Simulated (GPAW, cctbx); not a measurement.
# Bonding in Ga3Ir2Pt as X-rays see it

Aim: compute the bonding part of the density of Ga3Ir2Pt, find which reflections carry it, and see how it biases an ordinary refinement.

The cell comes from substitution in a known structure type and wasn't matched to any measured phase. All numbers below are calculated.

## 1. Find the equilibrium geometry

The density hangs on the geometry, so cell and atoms are relaxed first, with the symmetry held. The cutoff is set higher than for the density because stress converges slowly with plane waves.

Settings: GPAW 26.7.0, PBE, 570 eV, 5×4×4 k-points (along the axes of the calculation cell), Fermi–Dirac width 0.1 eV, BFGS to 0.03 eV/Å.

```text
cell
1.0
     0.000000000    0.000000000    4.070000000
     5.042000000    0.000000000    0.000000000
    -2.521000000    4.366500086    0.000000000
Pt Ir Ga
1 2 3
Direct
0.000000000 0.000000000 0.000000000
0.000000000 0.666666667 0.333333333
0.000000000 0.333333333 0.666666667
0.500000000 0.000000000 0.500000000
0.500000000 0.500000000 0.500000000
0.500000000 0.500000000 0.000000000
```

```console
$ OMP_NUM_THREADS=1 mpirun -n 4 gpaw python run.py > gpaw.log
```

```text
BFGS:    0      -33.703372        1.658092
BFGS:    1      -33.807276        1.439073
BFGS:    2      -34.106904        0.315819
BFGS:    3      -34.114729        0.376476
...
BFGS:    7      -34.165819        0.234036
BFGS:    8      -34.170308        0.052959
BFGS:    9      -34.170710        0.007006
cell  4.0539 5.3061 5.3061  120.00 90.00 90.00
volume 98.844 A^3, largest force 0.000 eV/A, largest stress 0.07 GPa
```

After 9 steps the volume has changed by +10.3 % and the energy by -0.467 eV; the largest stress left is 0.07 GPa. It took 72 s on 4 cores of Arm Neoverse V2 (shared host), peak memory 1.1 GiB.

Relaxed structure: P6/mmm (no. 191), a = 5.3061 Å, b = 5.3061 Å, c = 4.0539 Å, α = 90.00°, β = 90.00°, γ = 120.00°.

| atom | mult. | x | y | z |
| --- | --- | --- | --- | --- |
| Pt1 | 1 | 0 | 0 | 0 |
| Ir1 | 2 | 2/3 | 1/3 | 0 |
| Ga1 | 3 | 0 | 1/2 | 1/2 |

## 2. The all-electron density

X-rays see the whole electron density, so the PAW density is rebuilt with its core regions. Subtracting spherical free atoms from the same code cancels the cores and leaves the deformation density Δρ, the part due to bonding.

Settings: PBE, 450 eV, 6×5×5 k-points (along the axes of the calculation cell), Fermi–Dirac width 0.1 eV; primitive cell of 6 atoms.

```console
$ OMP_NUM_THREADS=1 mpirun -n 4 gpaw python run.py > gpaw.log
```

```text
|iter:   1|       0s |  -35.648842 | +0.11 |       |
|iter:   2|       1s |  -34.709388 | -1.62 | -1.09 |
|iter:   3|       2s |  -34.239802 | -1.85 | -1.24 |
...
|iter:   9|       6s |  -34.152720c| -5.76 | -3.72 |
|iter:  10|       6s |  -34.152718c| -6.73 | -4.23c|
|iter:  11|       7s |  -34.152718c| -7.62c| -4.95c|
```

```text
grid (40, 54, 54)  electrons 325.000  moved by bonding 1.120 e
deformation density beyond 0.5 A of the nuclei: max 0.067, min -0.194 e/A^3
atom        x       y       z   Voronoi charge  moment
Pt1    0.0000  0.0000  0.0000      0.062       0.00
Ir2    0.0000  0.6667  0.3333     -0.168       0.00
Ir3    0.0000  0.3333  0.6667     -0.168       0.00
Ga4    0.5000  0.0000  0.5000      0.091       0.00
Ga5    0.5000  0.5000  0.5000      0.091       0.00
Ga6    0.5000  0.5000  0.0000      0.091       0.00
mean inner potential of superposed free atoms 26.735 V
total magnetic moment 0.000 muB
```

Deformation density in a plane through the shortest contact of the Ir atom at the origin, in 0.01 e/Å³ (clipped at ±99); x from -1.6 to 4.1 Å, y from 2.4 down to -2.4 Å:

```text
  0  -5   .   .  -6   3   5   3   .   .   .   2   3   3   1  -1
  1  -7  -4  -5  -4   3   3   0   6   .  -7   2   5   4   1   0
  2  -1  -2   0   2   4   2  -1  -2   2   3   4   4   3   2   2
  3   3   4   6   4   2   1   2   2   4   6   4   3   3   3   4
  3   4   4   3   3   0  -2   2   4   2  -1  -3  -2   1   4   4
  3   5   2  -6   .   6   1   2   4  -3  -5   .  -7  -1   5   3
  3   3   2  -9   .   .   2   4   4  -5   .   .  -2  -1   5   4
  2   1  -1   5   . -12   2   4   4  -4  -6   .  -7   0   4   1
  2   1  -1  -2   1   2   3   5   3   0  -3  -3   0   3   3   1
  0   2   2   1   0   3   5   4   3   3   3   5   5   3   2   2
 -4  -4   1   2   2   2   2   2   2   4   5   4   3   1  -3   0
-11  -6  -2   1   1   0  -1   0   2   4   4   1  -9   2   4   0
  .   2   0   1   0  -1  -2  -1   2   4   2  -1   .   .  -3   3
```

Atoms in or within 0.15 Å of the plane: Ir (3.2, -2.4), Ir (0.0, 0.0), Ir (1.9, 2.4), Ga (2.5, 0.0), Ga (-0.7, 2.4) Å. Dots mark points within about 0.45 Å of a nucleus; large values next to them are atomic features.

Ir gains most (-0.17 e) and Ga loses most (+0.09 e), which isn't the order of electronegativity: valence and coordination count too, and Voronoi cells cut space at the midplane whatever the atoms' sizes. Along the shortest contact from the Ir atom at the map's origin, Ir–Ga at 2.54 Å, Δρ is +0.06 e/Å³ at the midpoint: a modest build-up. At the midpoints of other shortest contacts it is +0.01 (Ga–Ga, 2.65 Å), +0.02 (Ir–Ir, 3.06 Å) and +0.01 (Pt–Ga, 3.34 Å) e/Å³. Point values carry grid noise of about 0.01 e/Å³. The run needed 11 iterations, 12 s.

## 3. Structure factors

The Fourier components of Δρ, added to those of the free atoms, give the static X-ray structure factors; the Mott–Bethe relation turns them into the Fourier components V of the potential that fast electrons feel.

```text
static structure factors of the conventional cell: F in electrons, V (Mott-Bethe) in volts
   h  k  l      d  |F| table  |F| free   |F| DFT   change   |V| free  |V| DFT  change %
   1  0  0  4.5952    27.090    27.180    27.406    0.225     2.761    2.540     -8.0
   0  0  1  4.0539   131.376   131.252   131.663    0.411     5.904    5.591     -5.3
   1  0  1  3.0400    27.419    27.425    27.273   -0.151     1.961    2.026      3.3
   1  1  0  2.6530   174.055   173.904   174.093    0.190     8.844    8.782     -0.7
   2  0  0  2.2976    73.962    73.847    73.702   -0.145     4.933    4.969      0.7
   1  1  1  2.2199   214.798   214.538   214.192   -0.346    11.074   11.154      0.7
   0  0  2  2.0270   255.752   255.288   254.412   -0.876    13.281   13.448      1.3
   2  0  1  1.9989    68.605    68.316    68.255   -0.060     4.388    4.399      0.3
   1  0  2  1.8545    21.617    21.504    21.493   -0.011     1.355    1.357      0.1
   2  1  0  1.7368    21.040    20.934    20.959    0.025     1.268    1.265     -0.3
   1  1  2  1.6107   150.809   150.724   150.642   -0.083     6.048    6.058      0.2
   2  1  1  1.5965    21.863    21.741    21.773    0.032     1.212    1.209     -0.3
   3  0  0  1.5317   148.040   147.964   147.869   -0.096     5.770    5.781      0.2
   2  0  2  1.5200    62.373    62.047    62.052    0.005     3.423    3.423     -0.0
```

The largest X-ray change is -0.88 e on 002, 0.3 % of |F|. For electrons V goes as (Z − F)/g², so a change of F counts against Z − F, which is small at low angle and wherever the atoms' terms cancel: |V| of 100 moves by -8.0 % (2.76 to 2.54 V) against +0.8 % in |F|. The tabulated Hartree–Fock atoms differ from the free DFT atoms by up to 0.46 e, so the choice of reference atom matters too.

## 4. The functional ladder

The same geometry is run with other functionals, to see whether the bonding signal is larger than the spread between approximations. Free atoms are LDA for LDA and PBE otherwise. Any other changed setting is in the row's label.

```
                    run  ΔF 002 (e)  ΔF 001 (e)  ΔF 111 (e)  q(Ir) (e)  moved (e)  time
                    PBE      -0.876      +0.411      -0.346     -0.168      1.120  12 s
                    LDA      -0.866      +0.404      -0.343     -0.165      1.088  11 s
                   RPBE      -0.869      +0.437      -0.337     -0.176      1.160  12 s
PBE width 1.2 (unsound)      -0.704      +0.146      -0.326     -0.122      0.985  22 s
```

At the base's settings ΔF(002) spans -0.876 to -0.866 e, a spread of 1 % of the PBE value; over the three listed reflections the spread is at most 8 %, so sign and size hold across the functionals. The run marked unsound (smearing far too wide) misses ΔF(002) by 0.172 e. Times are from shared hosts.

## 5. Refining ordinary atoms against data with bonding

Routine crystallography fits spherical atoms. To see the bias, intensities are simulated from tabulated atoms plus the DFT change ΔF, so that bonding alone can misfit (6458 reflections of the full sphere, merged to the counts below, to 0.4 Å, 1 % proportional noise plus counting noise, assumed isotropic U as listed, Δρ smeared by the mean U) and refined with cctbx over different ranges.

```csv
range,data,R1,GooF,U Pt1 (true 0.005),U Ir1 (true 0.0051),U Ga1 (true 0.0072),largest shift (Å),"Δρ max, min (e/Å³)"
all data,370,0.0034,0.93,0.0050,0.0051,0.0072,0.0000,"0.52, -0.62"
"low resolution, d > 0.84",53,0.0022,0.94,0.0050,0.0050,0.0071,0.0000,"0.18, -0.18"
"high order, d < 0.75",298,0.0040,0.92,0.0050,0.0051,0.0072,0.0000,"0.39, -0.49"
"occupancies free, d > 0.7",85,0.0024,1.01,0.0050,0.0051,0.0070,0.0000,"0.20, -0.28"
```

With all data GooF is 0.93, so at this noise the bonding hardly shows; the top residual peak lies 1.13 Å from Pt and 2.80 Å from Ga. No U is off by more than 3 s.u. at low resolution. Symmetry fixes every coordinate, so the shifts are zero by construction. With Pt1 held at 1 and the scale free, the other occupancies refine to Ir1 1.000(0.001) and Ga1 0.998(0.002), within three s.u. of full.

## 6. Answer

Bonding moves 1.12 e in the primitive cell of Ga3Ir2Pt and changes the structure factors of the conventional cell in the table above by at most 0.88 e (002, 0.3 %), and among reflections above 2 % of the strongest by up to 0.8 % (100). The shortest bond, Ir–Ga, has Δρ = +0.06 e/Å³ at its midpoint. At the base's settings ΔF(002) spans -0.876 to -0.866 e, a spread of 1 % of the PBE value; over the three listed reflections the spread is at most 8 %, so sign and size hold across the functionals. With all data GooF is 0.93, so at this noise the bonding hardly shows. Limits: static density, frozen cores, no spin–orbit coupling.

[Outputs are excerpts: Python notices, other lines and further rows are left out; steps that failed or that the build refused (PBEsol, TPSS) are not shown.]

[Logs are printed without paths, hosts, clocks, repeated set-up lines and the standing remarks that a program may print on its own settings, such as how far it seeks lower states.]
